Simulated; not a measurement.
# Moving the knobs of a GW run on InTe (GaSe-type monolayer)

Aim: change settings of a G0W0 run on InTe (GaSe-type monolayer) and see what moves.

Main program and level: unnamed code; G0W0 on PBE, plane waves, PAW; PAW set soft_1.

In doubt: GW ran without a cut-off Coulomb interaction for the vacuum (step 4), so the values of those runs are not to be relied on.

## (1) Starting point

The cell holds 4 atoms: 2 In and 2 Te. Its edges and angles: a = 4.388 Å, b = 4.388 Å, c = 34.400 Å, α = 90.0°, β = 90.0°, γ = 120.0°. Vacuum lies along c.

The structure was relaxed with PBE. The runs that relaxed it are not among those shown. Spin-orbit coupling is left out unless a step names it. The Coulomb interaction is cut off across the vacuum.

## (2) The base run: 3×3×1 mesh, 698 empty bands, screening to 66 eV, PAW set soft_1 files

G0W0 replaces the xc potential by the self-energy, built once from these orbitals. Only a window of levels is corrected, while the sums run over the empty bands that the input names. This step takes PAW set soft_1 files.

input.yaml

```yaml
crystal:
  lattice:
    - [4.387624837, 0.0, 0.0]
    - [-2.1938124185, 3.7997945711, 0.0]
    - [0.0, 0.0, 34.4]
  atoms:
    - { symbol: In, position: [0.3333333333, 0.6666666667, 0.541019175] }
    - { symbol: In, position: [0.3333333333, 0.6666666667, 0.458980825] }
    - { symbol: Te, position: [0.6666666667, 0.3333333333, 0.5811509053] }
    - { symbol: Te, position: [0.6666666667, 0.3333333333, 0.4188490947] }
  periodic: [true, true, false]
kpoints:
  mp_grid: { grid: [3, 3, 1] }
hamiltonian:
  xc: pbe
  pseudopotentials: { kind: paw, paw: { folder: soft_1 } }
scf:
  occupations: { method: fixed }
gw:
  n_empty_bands: 698
  ecut_chi: 66.0
  qp_bands: [v2, c2]
  qp_kpoints: band_edges
  screening: { model: contour_deformation }
```

Launch:

```sh
> dft run input.yaml --threads 3 --pin off --max-ram 92160MiB --backend cuda --events-out ev --progress --plain --runs-dir out --devices 1 --max-vram 13GiB
```

Numbers of over 12 decimals in the logs are rounded to 6 here.

The program printed:

```text
GPUs: using 1 of 1 available (devices: 1).
Engine: dft, x86_64-unknown-linux-gnu
Pseudopotentials: kind: paw
Pseudopotential: In, paw, valence charge 13, recommended cutoff 420 eV (normal), soft_1/In.paw
Pseudopotential: Te, paw, valence charge 16, recommended cutoff 420 eV (normal), soft_1/Te.paw
Functional definition: PBE
  parameter kappa = 0.804
  parameter beta = 0.066725
  exchange = pbe_x(kappa = kappa, mu = beta*pi^2/3)
  correlation = pbe_c(beta = beta)
device memory: the entry about to start is reckoned to put 4.4 GiB on a device that reports 35.4 GiB free (of which the cap on the GPU budget leaves the run 13.0 GiB)
GPU FFT provider: cuFFT
GPU libraries: cuBLAS 13.8.2, cuFFT 12.4.0, cuSOLVER 12.3.4
Crystal: 4 atoms, lattice volume = 573.519 Å³
Basis set: ecut = 420 eV, 11293 PW (Γ)
Bands: 35, of which v1, the nominal top of the filled ones, is band 29 counted from 1 (28 counted from 0)
Symmetry: 12 space group operations
Space group: P-6m2 (ITA 187), of the structure as read, at distance tolerance 8.3e-5 Å
k-points: 3 of 9 (time reversal used)
Non-local potential: In, projectors of the file, l = 0: 2, l = 1: 2, l = 2: 2, l = 3: 1
Non-local potential: Te, projectors of the file, l = 0: 2, l = 1: 2, l = 2: 2, l = 3: 1
PAW form: soft (Blöchl's): semilocal exchange-correlation on the pseudo side does not see the compensation charge
PAW one-centre angular grid: In, 590 points (default); XC on 64 Gauss nodes
PAW one-centre angular grid: Te, 590 points (default); XC on 64 Gauss nodes
Initial density: superposition of atomic densities (neutral atoms: chi_scale 0, normalization atom)
Initial wavefunctions: pseudopotential atomic-orbital guess
GPU buffer pool allocated for 216000 grid points (all kernels)
GPU transforms: local potential and band sums: pruned to the plane-wave sphere, on 30×30×240
Functional: x = pbe(κ = 0.804, μ = 0.219515), c = pbe(β = 0.066725)
iter 1 solved again at ethr=1.88e-3 eV; its pass at ethr=3.10e-3 eV (dr2=1.09e0 eV) is discarded
SCF iter   1: F=—  HF=-25157.170698 eV  |F-HF|=—  |Δ(HF+E_count)|=         —  Δρ=1.08e-2  dr2=1.10e0  ethr=1.88e-3  ⟨swp⟩=1.0  Hψ=560  notcnv=0  defer=12
preconditioner: auto → Resta (q_TF=auto, 1.862 Å⁻¹)  ε∞=1.6  [insulator: Δε(μ)=1.437 eV  Ē_g=12.845 eV  n_scr=74 (ndim 8)  ℏωp=9.6 eV  f_vac=0.718  ε∞_Penn≈1.6  vacuum switching on, ρ_ref=1.2e-2 e/Å³]
SCF iter   2: F=—  HF=-25156.994655 eV  |F-HF|=—  |Δ(HF+E_count)|=   1.76e-1  Δρ=5.91e-3  dr2=3.64e-1  ethr=1.88e-3  ⟨swp⟩=4.7  Hψ=197  notcnv=0  defer=12
SCF iter   3: F=—  HF=-25156.993751 eV  |F-HF|=—  |Δ(HF+E_count)|=   9.04e-4  Δρ=3.30e-3  dr2=2.39e-1  ethr=6.28e-4  ⟨swp⟩=4.3  Hψ=217  notcnv=0  defer=12
[...]
SCF converged after 9 iterations
Free energy (F): -25156.963551 eV
Harris-Foulkes:  -25156.963552 eV  (|F-HF|=3.94e-8)
Internal energy: -25156.963551 eV  (E = F + TS)
E sigma→0 (E₀):  -25156.963551 eV
Fermi energy:    -5.394621 eV
--- Per-component energies (eV) ---
  E_band       = -1380.273184
  E_kinetic    = 779.344813
  E_local      = -114345.055613  (includes V_loc(G=0)·N_el)
  E_nonlocal   = 786.723843
  E_hartree    = 56563.988473
  E_xc         = -528.769651
  E_vxc        = -379.750535  (∫ρ·V_xc dr)
  E_paw        = -17762.750889  (= ΣΔE_a)
  E_vpaw       = -1349.495519  (= ΣTr[D̂ρ^β])
  E_aug_tail   = 0.000497  (compensation charges beyond the density's cutoff)
  E_ewald      = 49349.554976
  E_smearing   = -0.000000  (= −TS)
  E_closure    = 0.000000  (closes the sum)
  Σ components = -25156.963551   (vs F -25156.963551, Δ=0.00e0)
--- Band table (eV) ---
  k-point 0: bands = [... 25 lower, -5.7563, -5.6446, -5.6446, -5.3946, -4.0165, -3.1423, -1.6197 (-1.6197°), -1.6197 (-1.6197°), ... 2 higher]
  k-point 1: bands = [... 25 lower, -6.8912, -6.5843, -6.3874, -5.8411, -3.4689, -3.2229, -1.3993, -1.3143, ... 2 higher]
  k-point 2: bands = [... 25 lower, -7.8823, -6.9510, -6.6407, -6.4530, -3.0630, -3.0056, -1.5056, -0.8801, ... 2 higher]
  ° read free of the cell's end (the report's vacuum.weakly_bound_levels)
--- G₀W₀: contour deformation, 6 samples at zero and on the imaginary axis and 1 off it, 9 q-points, 698 empty bands' worth ---
  eigenvalues of the whole cell's RPA ε∞ on this k-mesh (on a slab, of 1 + 4πα/V) = 1.2230, 5.0581, 5.0581; static W/v taken at q = 0 is 0.376592
  bands read: the sum over 727 bands ends inside a degenerate multiplet in 1 slot, whose members it reads at an even weight; the widest, k=0: bands 727 to 728 (counted from 1) at 1/2 each
  gw.qp_kpoints: band_edges: 2 of 3 stored k-points solved, in 1 pass; an edge of the gap read off the rows below is read off those points alone
    valence top: of the k-points left out ik 2 came nearest to being solved in a further pass, in band 29 (counted from 1, as in the quasiparticle table): it holds the edge there only if its correction is more favourable than any solved in that band by at least 1.058 eV; those differ by 0.090 eV
    conduction bottom: of the k-points left out ik 2 came nearest to being solved in a further pass, in band 31 (counted from 1, as in the quasiparticle table): it holds the edge there only if its correction is more favourable than any solved in that band by at least 0.901 eV; those differ by 0.183 eV
    ik  band        ε_KS         Σx   Σc(E_QP)       V_xc       Z   E_QP_lin       E_QP  E_QP is
     0    28     -5.6446   -16.3948     1.6890   -14.3103  0.7075    -6.0470    -6.0400  root
     0    29     -5.3946   -13.5983     0.9298   -12.4078  0.7200    -5.6577    -5.6553  root
     0    30     -4.0165    -9.5204    -3.2053   -12.9556  0.7342    -3.7848    -3.7865  root
     0    31     -3.1423    -7.7927    -3.7966   -11.8931  0.7289    -2.8325    -2.8384  root
     1    28     -6.3874   -15.8298     1.8606   -13.5330  0.6975    -6.8336    -6.8236  root
     1    29     -5.8411   -14.1607     1.2159   -12.5937  0.7140    -6.1973    -6.1922  root
     1    30     -3.4689    -9.5285    -3.2857   -13.0707  0.7298    -3.2101    -3.2124  root
     1    31     -3.2229    -6.6115    -3.4293   -10.1613  0.7374    -3.1018    -3.1023  root
```

Run time: 23 s. Hardware: 1 × NVIDIA H100 80GB HBM3 (shared by 6 runs) with 3 threads of AMD EPYC 7R13 (Zen 3), shared host; peak memory 1.9 GiB; 24 s of CPU time.

This step gave:

```yaml
bands_summed: 727
plane_waves_in_the_screening_matrix: 651
q_points_in_the_mesh: 9
g0w0_gap_on_the_mesh: 1.869 eV
k_of_the_valence_top: 0, 0, 0
k_of_the_conduction_bottom: 0, 0, 0
starting_gap_on_the_mesh: 1.378 eV
z_at_the_valence_top: 0.7200
z_at_the_conduction_bottom: 0.7342
least_direct_g0w0_gap_on_the_computed_points: 1.869 eV
```

The gap on the mesh goes from 1.38 eV to 1.87 eV, a correction of +0.49 eV. Between the two edge states, bare exchange in place of the xc potential would open the gap by 4.63 eV, and correlation takes back 4.14 eV.

## (3) Variant: taller cell

The cell differs from the one that the last finished run ended in (c 34.400 → 46.400 Å).

input.yaml, the sections that differ from step 2:

```yaml
crystal:
  lattice:
    - [4.387624837, 0.0, 0.0]
    - [-2.1938124185, 3.7997945711, 0.0]
    - [0.0, 0.0, 46.4]
  atoms:
    - { symbol: In, position: [0.3333333333, 0.6666666667, 0.5304107677] }
    - { symbol: In, position: [0.3333333333, 0.6666666667, 0.4695892323] }
    - { symbol: Te, position: [0.6666666667, 0.3333333333, 0.5601636022] }
    - { symbol: Te, position: [0.6666666667, 0.3333333333, 0.4398363978] }
  periodic: [true, true, false]
gw:
  n_empty_bands: 941
  ecut_chi: 66.0
  qp_bands: [v2, c2]
  qp_kpoints: band_edges
  screening: { model: contour_deformation }
# kpoints, hamiltonian, scf: as in step 2
```

The program printed:

```text
GPUs: using 1 of 1 available (devices: 1).
[...]
GPU FFT provider: cuFFT
GPU libraries: cuBLAS 13.8.2, cuFFT 12.4.0, cuSOLVER 12.3.4
Crystal: 4 atoms, lattice volume = 773.584 Å³
Basis set: ecut = 420 eV, 15245 PW (Γ)
Bands: 35, of which v1, the nominal top of the filled ones, is band 29 counted from 1 (28 counted from 0)
[... 1 set-up line as in the run before ...]
[...]
k-points: 3 of 9 (time reversal used)
[...]
GPU buffer pool allocated for 288000 grid points (all kernels)
[...]
SCF iter   9: F=-25156.963563 eV  HF=-25156.963563 eV  |F-HF|=2.82e-8  |Δ(HF+E_count)|=   7.11e-8  Δρ=2.40e-6  dr2=5.66e-8  ethr=1.72e-10  ⟨swp⟩=24.0  Hψ=734  notcnv=0
SCF 1 converged in 9 iterations: F = -25156.963563 eV  dr2 = 5.66e-8
[...]
NSCF: frozen V_eff on 3 k-points
[...]
G₀W₀ screening: q 1/3
[... further progress lines ...]
[...]
SCF converged after 9 iterations
Free energy (F): -25156.963563 eV
[...]
Internal energy: -25156.963563 eV  (E = F + TS)
E sigma→0 (E₀):  -25156.963563 eV
Fermi energy:    -5.394527 eV
[...]
--- Band table (eV) ---
  k-point 0: bands = [... 25 lower, -5.7562, -5.6445, -5.6445, -5.3945, -4.0164, -3.1422, -1.6196 (-1.6196°), -1.6196 (-1.6196°), ... 2 higher]
  k-point 1: bands = [... 25 lower, -6.8911, -6.5842, -6.3873, -5.8411, -3.4688, -3.2228, -1.3992, -1.3142, ... 2 higher]
  k-point 2: bands = [... 25 lower, -7.8822, -6.9509, -6.6406, -6.4529, -3.0629, -3.0056, -1.5055, -0.8800, ... 2 higher]
  ° read free of the cell's end (the report's vacuum.weakly_bound_levels)
[...]
0    28     -5.6445   -16.3948     1.6877   -14.3103  0.7075    -6.0482    -6.0413  root
     0    29     -5.3945   -13.5984     0.9281   -12.4078  0.7200    -5.6594    -5.6570  root
     0    30     -4.0164    -9.5204    -3.2071   -12.9557  0.7342    -3.7864    -3.7881  root
     0    31     -3.1422    -7.7927    -3.7982   -11.8932  0.7289    -2.8341    -2.8399  root
     1    28     -6.3873   -15.8298     1.8594   -13.5330  0.6975    -6.8348    -6.8248  root
     1    29     -5.8411   -14.1607     1.2143   -12.5937  0.7140    -6.1988    -6.1937  root
     1    30     -3.4688    -9.5285    -3.2872   -13.0707  0.7298    -3.2116    -3.2139  root
     1    31     -3.2228    -6.6115    -3.4306   -10.1613  0.7374    -3.1030    -3.1035  root
```

The job ended after 21 s (1 × NVIDIA H100 80GB HBM3 (shared by 6 runs) with 3 threads; peak memory 2.6 GiB).

The G0W0 gap on the mesh is 1.869 eV.

Against the base:

| setting | base | variant |
| --- | --- | --- |
| empty bands | 698 | 941 |
| cell height (Å) | 34.4 | 46.4 |

| quantity | variant | base |
| --- | --- | --- |
| starting gap on the mesh | 1.378 | 1.378 |
| G0W0 gap on the mesh | 1.869 | 1.869 |
| least direct G0W0 gap on the computed points | 1.869 | 1.869 |
| Z at the valence top | 0.720 | 0.720 |
| Z at the conduction bottom | 0.734 | 0.734 |

## (4) Variant: repeated sheets, Coulomb interaction not cut

The cell differs from the one that the last finished run ended in (c 46.400 → 29.600 Å).

input.yaml, the sections that differ from step 3:

```yaml
crystal:
  lattice:
    - [4.387624837, 0.0, 0.0]
    - [-2.1938124185, 3.7997945711, 0.0]
    - [0.0, 0.0, 29.6]
  atoms:
    - { symbol: In, position: [0.3333333333, 0.6666666667, 0.5476709332] }
    - { symbol: In, position: [0.3333333333, 0.6666666667, 0.4523290668] }
    - { symbol: Te, position: [0.6666666667, 0.3333333333, 0.5943105115] }
    - { symbol: Te, position: [0.6666666667, 0.3333333333, 0.4056894885] }
  periodic: [true, true, true]
gw:
  n_empty_bands: 600
  ecut_chi: 66.0
  qp_bands: [v2, c2]
  qp_kpoints: band_edges
  screening: { model: contour_deformation }
# kpoints, hamiltonian, scf: as in step 3
```

The program printed:

```text
GPUs: using 1 of 1 available (devices: 1).
[...]
GPU FFT provider: cuFFT
GPU libraries: cuBLAS 13.8.2, cuFFT 12.4.0, cuSOLVER 12.3.4
Crystal: 4 atoms, lattice volume = 493.493 Å³
Basis set: ecut = 420 eV, 9693 PW (Γ)
Bands: 35, of which v1, the nominal top of the filled ones, is band 29 counted from 1 (28 counted from 0)
[... 1 set-up line as in the run before ...]
[...]
k-points: 3 of 9 (time reversal used)
[...]
GPU buffer pool allocated for 180000 grid points (all kernels)
[...]
SCF iter   8: F=-25156.963569 eV  HF=-25156.963569 eV  |F-HF|=2.03e-8  |Δ(HF+E_count)|=   5.22e-7  Δρ=2.10e-6  dr2=2.64e-8  ethr=1.72e-10  ⟨swp⟩=16.0  Hψ=543  notcnv=0
SCF 1 converged in 8 iterations: F = -25156.963569 eV  dr2 = 2.64e-8
[...]
G₀W₀ screening: q 1/3
[... further progress lines ...]
[...]
SCF converged after 8 iterations
Free energy (F): -25156.963569 eV
[...]
Internal energy: -25156.963569 eV  (E = F + TS)
E sigma→0 (E₀):  -25156.963569 eV
Fermi energy:    -1.959932 eV
[...]
--- Band table (eV) ---
  k-point 0: bands = [... 25 lower, -2.3217, -2.2100, -2.2100, -1.9599, -0.5818, 0.2924, 1.8150, 1.8150, ... 2 higher]
  k-point 1: bands = [... 25 lower, -3.4566, -3.1497, -2.9528, -2.4064, -0.0342, 0.2118, 2.0354, 2.1204, ... 2 higher]
  k-point 2: bands = [... 25 lower, -4.4477, -3.5163, -3.2060, -3.0184, 0.3717, 0.4290, 1.9292, 2.5546, ... 2 higher]
[...]
0    28     -2.2100   -16.4227     1.7447   -14.3103  0.7085    -2.5833    -2.5777  root
     0    29     -1.9599   -13.7988     1.0436   -12.4078  0.7209    -2.3115    -2.3073  root
     0    30     -0.5818    -9.3874    -3.2681   -12.9556  0.7352    -0.2787    -0.2816  root
     0    31      0.2924    -7.7725    -3.8223   -11.8931  0.7299     0.5961     0.5907  root
     1    28     -2.9528   -15.8645     1.9172   -13.5330  0.6985    -3.3756    -3.3671  root
     1    29     -2.4064   -14.2931     1.3074   -12.5937  0.7149    -2.8045    -2.7984  root
     1    30     -0.0342    -9.4302    -3.3369   -13.0707  0.7308     0.2726     0.2694  root
     1    31      0.2118    -6.5755    -3.4632   -10.1613  0.7384     0.3349     0.3344  root
```

Elapsed: 22 s, on 1 × NVIDIA H100 80GB HBM3 (shared by 6 runs) with 3 threads; peak memory 1.7 GiB.

Against the base:

| setting | base | variant |
| --- | --- | --- |
| empty bands | 698 | 600 |
| cell height (Å) | 34.4 | 29.6 |
| Coulomb cut-off | across the vacuum | none |

| quantity | variant | base |
| --- | --- | --- |
| starting gap on the mesh | 1.378 | 1.378 |
| G0W0 gap on the mesh | 2.026 | 1.869 |
| least direct G0W0 gap on the computed points | 2.026 | 1.869 |
| Z at the valence top | 0.721 | 0.720 |
| Z at the conduction bottom | 0.735 | 0.734 |

## (5) Results

| Property | Result |
| --- | --- |
| base | 1.87 eV, 23 s |
| taller cell | 1.87 eV, 21 s |
| repeated sheets, Coulomb interaction not cut | 2.03 eV, 22 s |

**Reading.** Taller cell: the gap moves by +0.0001 eV. The variant differs from the base in empty bands and cell height together, so the change can't be laid to one of them. Repeated sheets, Coulomb interaction not cut: the gap moves by +0.16 eV; such settings are too crude to quote. The variant differs from the base in empty bands, cell height and Coulomb cut-off together, so the change can't be laid to one of them. All runs here use a coarse mesh and modest cutoffs; they test settings and are not final values. The mesh in the plane is coarse for a sheet; gap and any exciton binding can still move on denser ones. The many-body steps are scalar-relativistic: spin-orbit coupling is not in them.

[Paths, hosts, dates, memory and timing lines, banners, echoed tables and standing remarks are left out of the program output.]

[Logs are printed without paths, hosts, clocks, repeated set-up lines and the standing remarks that a program may print on its own settings, such as how far it seeks lower states.]

[Runs of the session that timed out or met a known fault of the program may be left out.]

[Cells called generated may have been cut or substituted from an entry of the Crystallography Open Database or the Materials Project.]

[Hosts, paths, dates, database ids (printed as entryN), source tags and the programs' standing remarks are cut or masked in the printed files.]
